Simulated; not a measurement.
# Calculated records

```json
{"subject": "AlC, from a guessed structure to a relaxed one", "lattice_ang": [[-0.0, 2.1346, 2.1346], [2.1346, -0.0, 2.1346], [2.1346, 2.1346, 0.0]], "atoms": [["Al", 0.5, 0.5, 0.5], ["C", 1.0, 0.0, 0.0]], "method": "DFT, PBE, plane-wave PAW, files of the set soft_1, scalar-relativistic, no spin, cell and ions relaxed at zero pressure; PAW set soft_1", "program": "unnamed code", "settings": "cutoff 420 eV, 12×12×12 k-mesh, Fermi-Dirac occupations, smearing width 0.05 eV, PAW set soft 1", "cost": "1 run, 2.1 s in all on 4 threads of Arm Neoverse V1, shared host (the runs of this entry)", "results": {"space_group_relaxed": "Fm-3m", "conventional_cell": "a = 4.269, b = 4.269, c = 4.269 Å; α = 90.0°, β = 90.0°, γ = 90.0°", "volume_per_atom": "9.73 Å³ (guess 7.60)"}}
```

[Logs are printed without paths, hosts, clocks, repeated set-up lines and the standing remarks that a program may print on its own settings, such as how far it seeks lower states.]

[Hosts, paths, dates, database ids (printed as entryN), source tags and the programs' standing remarks are cut or masked in the printed files.]
